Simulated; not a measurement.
**Simulated STM of W(211)**

Aim: Tersoff-Hamann images and vacuum spectra of W(211).

Method: plane-wave DFT, PBE, built-in PAW, in the first sound run; inputs show where later runs differ.

## 1. The structure

The cell holds 7 atoms: 7 W. Cell: a = 2.737 Å, b = 4.469 Å, c = 24.740 Å, α = 90.0°, β = 90.0°, γ = 90.0°. Vacuum lies along c.

## 2. Relaxing the slab

The structure is relaxed first, because levels and dipoles at a surface follow the positions of the outer atoms.

Contents of input.yaml:

```yaml
crystal:
  lattice:
    - [2.73664028, 0.0, 0.0]
    - [0.0, 4.46891486, 0.0]
    - [0.0, 0.0, 24.7403875872]
  atoms:
    - { symbol: W, position: [0.0, 0.5, 0.3435677784] }
    - { symbol: W, position: [0.33333333, 0.0, 0.3957118523] }
    - { symbol: W, position: [0.66666667, 0.5, 0.4478559261] }
    - { symbol: W, position: [0.0, 0.0, 0.5] }
    - { symbol: W, position: [0.33333333, 0.5, 0.5521440739] }
    - { symbol: W, position: [0.66666667, 0.0, 0.6042881477] }
    - { symbol: W, position: [0.0, 0.5, 0.6564322216] }
kpoints:
  mp_grid: { grid: [10, 6, 1] }
hamiltonian:
  xc: pbe
scf:
  occupations: { method: fermi_dirac, width: 0.1 }
  convergence: { dr2_threshold: 1.0e-08 }
efield:
  axis: 3
  dipole_correction: true
  ramp_position: 0.97
  ramp_width: 0.06
relax:
  f_tol: 0.015
  max_steps: 90
  constraints: [{ sites: [0, 1] }]
output:
  write_potential: true
  write_density: true
  volumetric_format: npy
```

On the command line:

```sh
> dft run input.yaml --threads 2 --pin off --max-ram 3072MiB --backend cpu --events-out ev --progress --plain --runs-dir out
```

Numbers of over 12 decimals in the logs are rounded to 6 here.

Log:

```text
Engine: dft, aarch64-unknown-linux-gnu
Pseudopotentials: kind: paw
Pseudopotential: W, paw, valence charge 14, recommended cutoff 420 eV (normal), W.paw
Functional definition: PBE
  parameter kappa = 0.804
  parameter beta = 0.066725
  exchange = pbe_x(kappa = kappa, mu = beta*pi^2/3)
  correlation = pbe_c(beta = beta)
Crystal: 7 atoms, lattice volume = 302.570 Å³
Basis set: ecut = 420 eV, 5949 PW (Γ), exchange–correlation on 40×60×360 points (8 copies of the dense FFT grid, shifted against one another)
Bands: 59, of which v1, the nominal top of the filled ones, is band 49 counted from 1 (48 counted from 0)
Symmetry: 2 space group operations
k-points: 24 of 60 (time reversal used)
Non-local potential: W, projectors of the file, l = 0: 3, l = 1: 2, l = 2: 2, l = 3: 1
PAW form: soft (Blöchl's): semilocal exchange-correlation on the pseudo side does not see the compensation charge
PAW one-centre angular grid: W, 590 points (default); XC on 64 Gauss nodes
Initial density: superposition of atomic densities (neutral atoms: chi_scale 0, normalization atom), corrected by the library's trained network
Initial wavefunctions: pseudopotential atomic-orbital guess
Functional: x = pbe(κ = 0.804, μ = 0.219515), c = pbe(β = 0.066725)
SCF iter   1: F=—  HF=-72688.200243 eV  |F-HF|=—  |Δ(HF+E_count)|=         —  Δρ=6.37e-3  dr2=1.14e0  ethr=1.77e-3  p=0.000 e·Å  D=5.78e-14 V/Å  ΔV_dip=-0.00 eV  dr2_dipole=5.24e-7  V_vac-E_F(+/−)=4.41/4.41 eV  ⟨swp⟩=10.0  Hψ=7071  notcnv=0
efield: sawtooth ramp at fractional position 0.9700 (set: `efield.ramp_position`, or a place that a band, a saddle search or an elastic batch's reference lends), width 0.0600; the density the first Hamiltonian is built on has a dipole p = 0.000 e·Å; the dipole correction subtracts the counter field D = 5.78e-14 V/Å, which shifts the + side's vacuum level by -0.00 eV against the − side's; the planar-averaged density in the ramp window peaks in size at 1.4e-5 e/Å³
preconditioner: auto → LDOS  [metal: Δε(μ)=0.046 eV  Ē_g=4.496 eV  σ=0.100 eV  W_gap=0.11  n_scr=42 (ndim 8)  ℏωp=13.8 eV  f_vac=0.548  D(μ)=5.25/eV (n_scr^D=30)  β→1.0]
SCF iter   2: F=—  HF=-72688.167667 eV  |F-HF|=—  |Δ(HF+E_count)|=   3.26e-2  Δρ=3.17e-3  dr2=2.01e-1  ethr=1.17e-3  p=-0.000 e·Å  D=-2.31e-6 V/Å  ΔV_dip=0.00 eV  dr2_dipole=1.03e-7  V_vac-E_F(+/−)=4.33/4.33 eV  ⟨swp⟩=2.7  Hψ=1828  notcnv=0
SCF iter   3: F=—  HF=-72688.157469 eV  |F-HF|=—  |Δ(HF+E_count)|=   1.02e-2  Δρ=5.32e-4  dr2=2.76e-3  ethr=2.05e-4  p=-0.000 e·Å  D=-1.95e-6 V/Å  ΔV_dip=0.00 eV  dr2_dipole=3.50e-8  V_vac-E_F(+/−)=4.32/4.32 eV  ⟨swp⟩=2.1  Hψ=1695  notcnv=0
SCF iter   4: F=—  HF=-72688.157642 eV  |F-HF|=—  |Δ(HF+E_count)|=   1.74e-4  Δρ=1.67e-4  dr2=1.14e-4  ethr=2.82e-6  p=-0.000 e·Å  D=-1.12e-6 V/Å  ΔV_dip=0.00 eV  dr2_dipole=2.54e-9  V_vac-E_F(+/−)=4.33/4.33 eV  ⟨swp⟩=2.8  Hψ=2050  notcnv=0
SCF iter   5: F=—  HF=-72688.157693 eV  |F-HF|=—  |Δ(HF+E_count)|=   5.11e-5  Δρ=7.14e-5  dr2=2.86e-5  ethr=1.17e-7  p=-0.000 e·Å  D=-4.50e-7 V/Å  ΔV_dip=0.00 eV  dr2_dipole=7.51e-11  V_vac-E_F(+/−)=4.33/4.33 eV  ⟨swp⟩=3.5  Hψ=2683  notcnv=0
SCF iter   6: F=—  HF=-72688.157666 eV  |F-HF|=—  |Δ(HF+E_count)|=   2.76e-5  Δρ=2.80e-5  dr2=4.73e-6  ethr=2.92e-8  p=-0.000 e·Å  D=-2.36e-7 V/Å  ΔV_dip=0.00 eV  dr2_dipole=5.20e-11  V_vac-E_F(+/−)=4.33/4.33 eV  ⟨swp⟩=2.5  Hψ=2076  notcnv=0
SCF iter   7: F=—  HF=-72688.157468 eV  |F-HF|=—  |Δ(HF+E_count)|=   1.98e-4  Δρ=9.34e-6  dr2=4.33e-7  ethr=4.83e-9  p=-0.000 e·Å  D=-1.18e-7 V/Å  ΔV_dip=0.00 eV  dr2_dipole=2.72e-12  V_vac-E_F(+/−)=4.33/4.33 eV  ⟨swp⟩=2.2  Hψ=1995  notcnv=0
SCF iter   8: F=—  HF=-72688.157469 eV  |F-HF|=—  |Δ(HF+E_count)|=   3.31e-7  Δρ=4.24e-6  dr2=1.18e-7  ethr=4.42e-10  p=-0.000 e·Å  D=-4.24e-8 V/Å  ΔV_dip=0.00 eV  dr2_dipole=2.88e-12  V_vac-E_F(+/−)=4.34/4.34 eV  ⟨swp⟩=3.5  Hψ=2946  notcnv=0
SCF iter   9: F=-72688.157469 eV  HF=-72688.157469 eV  |F-HF|=1.21e-8  |Δ(HF+E_count)|=   1.48e-8  Δρ=1.27e-6  dr2=7.13e-9  ethr=1.02e-11  p=-0.000 e·Å  D=-1.61e-8 V/Å  ΔV_dip=0.00 eV  dr2_dipole=5.59e-13  V_vac-E_F(+/−)=4.34/4.34 eV  ⟨swp⟩=9.8  Hψ=11532  notcnv=0
SCF 1 converged in 9 iterations: F = -72688.157469 eV  dr2 = 7.13e-9
  greatest PAW one-centre occupation: 1.000 electrons in one spin orbital (limit 2), on the W atom at site 6 (counted from 0), in its partial waves of l = 0
relax step   1: F+E_penalty+E_count = -72688.15746862 eV  Δ(F+E_penalty+E_count) = +0.000e0 eV  max|allowed force component| = 1.712e0 eV/Å  Δτ_max = 0.0000 Å  (9 SCF iters, accepted)
Initial density: handed on by an earlier stage of this run
Initial wavefunctions: those handed on with the density
iter 1 solved again at ethr=1.46e-3 eV; its pass at ethr=3.10e-3 eV (dr2=1.43e0 eV) is discarded
SCF iter   1: F=—  HF=-72688.386155 eV  |F-HF|=—  |Δ(HF+E_count)|=         —  Δρ=1.21e-2  dr2=1.48e0  ethr=1.46e-3  p=-0.000 e·Å  D=-8.06e-7 V/Å  ΔV_dip=0.00 eV  dr2_dipole=2.72e-1  V_vac-E_F(+/−)=4.40/4.40 eV  ⟨swp⟩=1.6  Hψ=5687  notcnv=0
efield: sawtooth ramp at fractional position 0.9700 (set: `efield.ramp_position`, or a place that a band, a saddle search or an elastic batch's reference lends), width 0.0600; the density the first Hamiltonian is built on has a dipole p = -0.000 e·Å; the dipole correction subtracts the counter field D = -8.06e-7 V/Å, which shifts the + side's vacuum level by +0.00 eV against the − side's; the planar-averaged density in the ramp window peaks in size at 3.8e-6 e/Å³
preconditioner: auto → LDOS  [metal: Δε(μ)=0.014 eV  Ē_g=4.578 eV  σ=0.100 eV  W_gap=0.04  n_scr=42 (ndim 8)  ℏωp=13.8 eV  f_vac=0.552  D(μ)=4.46/eV (n_scr^D=26)  β→1.0]
SCF iter   2: F=—  HF=-72688.383952 eV  |F-HF|=—  |Δ(HF+E_count)|=   2.20e-3  Δρ=7.39e-3  dr2=7.56e-1  ethr=1.46e-3  p=0.003 e·Å  D=1.85e-3 V/Å  ΔV_dip=-0.05 eV  dr2_dipole=1.50e-2  V_vac-E_F(+/−)=4.20/4.25 eV  ⟨swp⟩=3.3  Hψ=2840  notcnv=0
SCF iter   3: F=—  HF=-72688.275324 eV  |F-HF|=—  |Δ(HF+E_count)|=   1.09e-1  Δρ=1.89e-3  dr2=3.30e-2  ethr=7.71e-4  p=-0.004 e·Å  D=-2.23e-3 V/Å  ΔV_dip=0.06 eV  dr2_dipole=1.08e-3  V_vac-E_F(+/−)=4.35/4.29 eV  ⟨swp⟩=2.6  Hψ=2392  notcnv=0
SCF iter   4: F=—  HF=-72688.269147 eV  |F-HF|=—  |Δ(HF+E_count)|=   6.18e-3  Δρ=3.91e-4  dr2=6.01e-4  ethr=3.36e-5  p=-0.004 e·Å  D=-2.65e-3 V/Å  ΔV_dip=0.07 eV  dr2_dipole=1.01e-4  V_vac-E_F(+/−)=4.33/4.27 eV  ⟨swp⟩=3.0  Hψ=2490  notcnv=0
[...]
SCF iter   5: F=—  HF=-72688.385194 eV  |F-HF|=—  |Δ(HF+E_count)|=   7.54e-5  Δρ=8.09e-5  dr2=4.30e-5  ethr=4.39e-7  p=-0.002 e·Å  D=-1.31e-3 V/Å  ΔV_dip=0.03 eV  dr2_dipole=1.15e-6  V_vac-E_F(+/−)=4.29/4.26 eV  ⟨swp⟩=2.9  Hψ=2605  notcnv=0
SCF iter   6: F=—  HF=-72688.385163 eV  |F-HF|=—  |Δ(HF+E_count)|=   3.05e-5  Δρ=2.32e-5  dr2=3.63e-6  ethr=4.38e-8  p=-0.002 e·Å  D=-1.45e-3 V/Å  ΔV_dip=0.04 eV  dr2_dipole=6.71e-8  V_vac-E_F(+/−)=4.30/4.26 eV  ⟨swp⟩=2.2  Hψ=2155  notcnv=0
SCF iter   7: F=—  HF=-72688.384967 eV  |F-HF|=—  |Δ(HF+E_count)|=   1.97e-4  Δρ=7.21e-6  dr2=2.47e-7  ethr=3.70e-9  p=-0.003 e·Å  D=-1.50e-3 V/Å  ΔV_dip=0.04 eV  dr2_dipole=5.53e-9  V_vac-E_F(+/−)=4.30/4.26 eV  ⟨swp⟩=3.0  Hψ=2552  notcnv=0
SCF iter   8: F=—  HF=-72688.384967 eV  |F-HF|=—  |Δ(HF+E_count)|=   1.95e-7  Δρ=2.68e-6  dr2=5.29e-8  ethr=2.52e-10  p=-0.003 e·Å  D=-1.52e-3 V/Å  ΔV_dip=0.04 eV  dr2_dipole=1.09e-10  V_vac-E_F(+/−)=4.30/4.26 eV  ⟨swp⟩=3.4  Hψ=3033  notcnv=0
SCF iter   9: F=-72688.384967 eV  HF=-72688.384967 eV  |F-HF|=5.40e-9  |Δ(HF+E_count)|=   2.73e-8  Δρ=7.42e-7  dr2=3.03e-9  ethr=1.02e-11  p=-0.003 e·Å  D=-1.53e-3 V/Å  ΔV_dip=0.04 eV  dr2_dipole=1.01e-11  V_vac-E_F(+/−)=4.30/4.26 eV  ⟨swp⟩=9.8  Hψ=11458  notcnv=0
SCF 3 converged in 9 iterations: F = -72688.384967 eV  dr2 = 3.03e-9
relax step   3: F+E_penalty+E_count = -72688.38496679 eV  Δ(F+E_penalty+E_count) = -1.158e-1 eV  max|allowed force component| = 2.377e-1 eV/Å  Δτ_max = 0.1204 Å  (9 SCF iters, accepted)
[...]
relax step   4: F+E_penalty+E_count = -72688.37721930 eV  Δ(F+E_penalty+E_count) = +7.747e-3 eV  max|allowed force component| = 2.822e-1 eV/Å  Δτ_max = 0.0626 Å  (9 SCF iters, rejected (line search))
[...]
relax step   5: F+E_penalty+E_count = -72688.38844819 eV  Δ(F+E_penalty+E_count) = -3.481e-3 eV  max|allowed force component| = 4.133e-2 eV/Å  Δτ_max = 0.0282 Å  (9 SCF iters, accepted)
SCF iter   1: F=—  HF=-72688.388887 eV  |F-HF|=—  |Δ(HF+E_count)|=         —  Δρ=3.43e-4  dr2=1.58e-3  ethr=1.27e-5  p=-0.004 e·Å  D=-2.15e-3 V/Å  ΔV_dip=0.05 eV  dr2_dipole=4.03e-4  V_vac-E_F(+/−)=4.31/4.26 eV  ⟨swp⟩=2.0  Hψ=2293  notcnv=0
efield: sawtooth ramp at fractional position 0.9700 (set: `efield.ramp_position`, or a place that a band, a saddle search or an elastic batch's reference lends), width 0.0600; the density the first Hamiltonian is built on has a dipole p = -0.004 e·Å; the dipole correction subtracts the counter field D = -2.15e-3 V/Å, which shifts the + side's vacuum level by +0.05 eV against the − side's; the planar-averaged density in the ramp window peaks in size at 2.2e-6 e/Å³
preconditioner: auto → LDOS  [metal: Δε(μ)=0.024 eV  Ē_g=4.541 eV  σ=0.100 eV  W_gap=0.06  n_scr=42 (ndim 8)  ℏωp=13.8 eV  f_vac=0.550  D(μ)=4.64/eV (n_scr^D=26)  β→1.0]
SCF iter   2: F=—  HF=-72688.388838 eV  |F-HF|=—  |Δ(HF+E_count)|=   4.82e-5  Δρ=1.21e-4  dr2=2.02e-4  ethr=1.61e-6  p=-0.003 e·Å  D=-2.02e-3 V/Å  ΔV_dip=0.05 eV  dr2_dipole=6.06e-7  V_vac-E_F(+/−)=4.31/4.26 eV  ⟨swp⟩=2.0  Hψ=1892  notcnv=0
SCF iter   3: F=—  HF=-72688.388820 eV  |F-HF|=—  |Δ(HF+E_count)|=   1.84e-5  Δρ=5.19e-5  dr2=3.85e-5  ethr=2.07e-7  p=-0.003 e·Å  D=-2.05e-3 V/Å  ΔV_dip=0.05 eV  dr2_dipole=9.91e-10  V_vac-E_F(+/−)=4.31/4.26 eV  ⟨swp⟩=3.1  Hψ=3007  notcnv=0
SCF iter   4: F=—  HF=-72688.388773 eV  |F-HF|=—  |Δ(HF+E_count)|=   4.70e-5  Δρ=1.09e-5  dr2=1.22e-6  ethr=3.93e-8  p=-0.003 e·Å  D=-2.01e-3 V/Å  ΔV_dip=0.05 eV  dr2_dipole=6.20e-10  V_vac-E_F(+/−)=4.31/4.26 eV  ⟨swp⟩=2.0  Hψ=1910  notcnv=0
SCF iter   5: F=—  HF=-72688.388580 eV  |F-HF|=—  |Δ(HF+E_count)|=   1.93e-4  Δρ=3.36e-6  dr2=5.92e-8  ethr=1.25e-9  p=-0.003 e·Å  D=-1.99e-3 V/Å  ΔV_dip=0.05 eV  dr2_dipole=4.64e-10  V_vac-E_F(+/−)=4.31/4.26 eV  ⟨swp⟩=2.4  Hψ=2450  notcnv=0
SCF iter   6: F=—  HF=-72688.388580 eV  |F-HF|=—  |Δ(HF+E_count)|=   5.43e-8  Δρ=1.46e-6  dr2=1.80e-8  ethr=1.02e-11  p=-0.003 e·Å  D=-1.97e-3 V/Å  ΔV_dip=0.05 eV  dr2_dipole=3.36e-10  V_vac-E_F(+/−)=4.31/4.26 eV  ⟨swp⟩=12.3  Hψ=11395  notcnv=0
SCF iter   7: F=-72688.388580 eV  HF=-72688.388580 eV  |F-HF|=9.75e-10  |Δ(HF+E_count)|=   6.11e-9  Δρ=5.31e-7  dr2=1.20e-9  ethr=1.02e-11  p=-0.003 e·Å  D=-1.96e-3 V/Å  ΔV_dip=0.05 eV  dr2_dipole=6.84e-11  V_vac-E_F(+/−)=4.31/4.26 eV  ⟨swp⟩=11.5  Hψ=10262  notcnv=0
SCF 6 converged in 7 iterations: F = -72688.388580 eV  dr2 = 1.20e-9
relax step   6: F+E_penalty+E_count = -72688.38858030 eV  Δ(F+E_penalty+E_count) = -1.321e-4 eV  max|allowed force component| = 6.315e-3 eV/Å  Δτ_max = 0.0051 Å  (7 SCF iters, accepted)
NSCF: frozen V_eff on 24 k-points
the band table was solved once a step of the walk had ended and its energy, with any forces and stress, was formed, with the checks that follow a solve (6547 applications of the Hamiltonian). They found nothing against the state; the energy, forces and stress were not computed again (output.eigenvalues in the input reference)
SCF converged after 7 iterations
Free energy (F): -72688.388580 eV
Harris-Foulkes:  -72688.388580 eV  (|F-HF|=9.75e-10)
Internal energy: -72688.231627 eV  (E = F + TS)
E sigma→0 (E₀):  -72688.310104 eV
Entropy (-TS):   -0.156953 eV (-22.422 meV/atom)
Fermi energy:    5.648073 eV
Dipole field:    D = -0.001955 V/Å  (p = -0.003269 e·Å, saw-weighted, corrected)
Work function:   Φ+ = 4.3108 eV   Φ− = 4.2624 eV
Levels:          The Fermi level and band energies are counted from a zero that moves with the ramp; work functions are not
--- Per-component energies (eV) ---
  E_band       = -2217.437168
  E_kinetic    = 3138.063670
  E_local      = -123159.945868  (includes V_loc(G=0)·N_el)
  E_nonlocal   = 9.299027
  E_hartree    = 60165.645312
  E_xc         = -1860.821406
  E_vxc        = -1661.287114  (∫ρ·V_xc dr)
  E_paw        = -59937.774538  (= ΣΔE_a)
  E_vpaw       = -874.852839  (= ΣTr[D̂ρ^β])
  E_aug_tail   = -0.000418  (compensation charges beyond the density's cutoff)
  E_efield     = 0.000003  (sawtooth field / dipole correction)
  E_vefield    = -0.003717  (∫n·V_field dr)
  E_ewald      = 48957.302591
  E_smearing   = -0.156953  (= −TS)
  E_closure    = 0.000000  (closes the sum)
  Σ components = -72688.388580   (vs F -72688.388580, Δ=0.00e0)
--- Forces (eV/Å), atoms counted from 1 ---
  atom   1  W     -0.33976364     0.00000000     1.51176846
  atom   2  W      0.34516060     0.00000000    -1.50965388
  atom   3  W     -0.00014345     0.00000000     0.00239276
  atom   4  W     -0.00559821     0.00000000    -0.00218530
  atom   5  W      0.00193642     0.00000000    -0.00631549
  atom   6  W     -0.00255527     0.00000000     0.00243003
  atom   7  W      0.00095666     0.00000000     0.00158683
  max |Σ_I F_I| component: 2.34e-5 eV/Å
--- Band table (eV; the first three rows and the last of 24) ---
  k-point 0: bands = [... 45 lower, 4.3035, 4.5171, 4.7098, 4.9009, 5.2326, 5.9692, 6.7872, 6.9344, ... 6 higher]
  k-point 1: bands = [... 45 lower, 4.2981, 4.3789, 4.8990, 5.2675, 5.5099, 6.1573, 6.6111, 6.8903, ... 6 higher]
  k-point 2: bands = [... 45 lower, 4.3951, 4.4803, 5.3360, 5.4899, 6.2326, 6.4334, 6.7008, 6.9586, ... 6 higher]
  k-point 23: bands = [... 45 lower, 4.4263, 5.0182, 5.9437, 6.0670, 6.2305, 6.2440, 7.0899, 7.1178, ... 6 higher]
--- Relaxed structure (6 steps of the walk, 5 accepted, 0 SCFs on fresh bases) ---
  F+E_penalty+E_count = -72688.38858030 eV   max|allowed force component| = 6.315e-3 eV/Å
  atoms:
    - { symbol: W, position: [0.0, 0.5, 0.3435677784] }
    - { symbol: W, position: [0.33333333, 0.0, 0.3957118523] }
    - { symbol: W, position: [0.690275, 0.5, 0.445136] }
    - { symbol: W, position: [0.011611, 0.0, 0.499953] }
    - { symbol: W, position: [0.341312, 0.5, 0.552717] }
    - { symbol: W, position: [0.683527, 0.0, 0.606282] }
    - { symbol: W, position: [0.050182, 0.5, 0.651132] }
```

Wall time 3.7 min (2 threads of Arm Neoverse N1, shared host); peak memory 0.74 GiB; 7.2 min of CPU time.

Relaxation path:

| step | energy less that of the first step (eV) | largest force component (eV/Å) |
| --- | --- | --- |
| 1 | 0.0000 | 1.7115 |
| 2 | -0.1117 | 1.6766 |
| 3 | -0.2275 | 0.2377 |
| 4 | -0.2198 | 0.2822 |
| 5 | -0.2310 | 0.0413 |
| 6 | -0.2311 | 0.0063 |

Relaxation step 4 was tried and not accepted.

The run keeps the 2 symmetry operations that it works with, so distortions that break them were not tested.

The atoms that moved most (Å):

| atom | dx | dy | dz | length |
| --- | --- | --- | --- | --- |
| W7 | 0.137 | 0.000 | -0.131 | 0.190 |
| W3 | 0.065 | 0.000 | -0.067 | 0.093 |
| W6 | 0.046 | 0.000 | 0.049 | 0.068 |
| W4 | 0.032 | 0.000 | -0.001 | 0.032 |
| W5 | 0.022 | 0.000 | 0.014 | 0.026 |

This step gave:

```yaml
energy_at_zero_smearing: -72688.3101 eV
work_function_upper_face: 4.311 eV
work_function_lower_face: 4.262 eV
dipole_along_the_normal: -0.003269 e·Å
step_between_the_vacuum_levels: 0.04836 eV
```

The relaxation took 6 steps and lowered the energy by 0.23 eV; the largest force on the free atoms ends at 0.0063 eV/Å.

The work function of the upper face is 4.31 eV.

[end of part 1 of 3]

[Logs are printed without paths, hosts, clocks, repeated set-up lines and the standing remarks that a program may print on its own settings, such as how far it seeks lower states.]

[Hosts, paths, dates, database ids (printed as entryN), source tags and the programs' standing remarks are cut or masked in the printed files.]
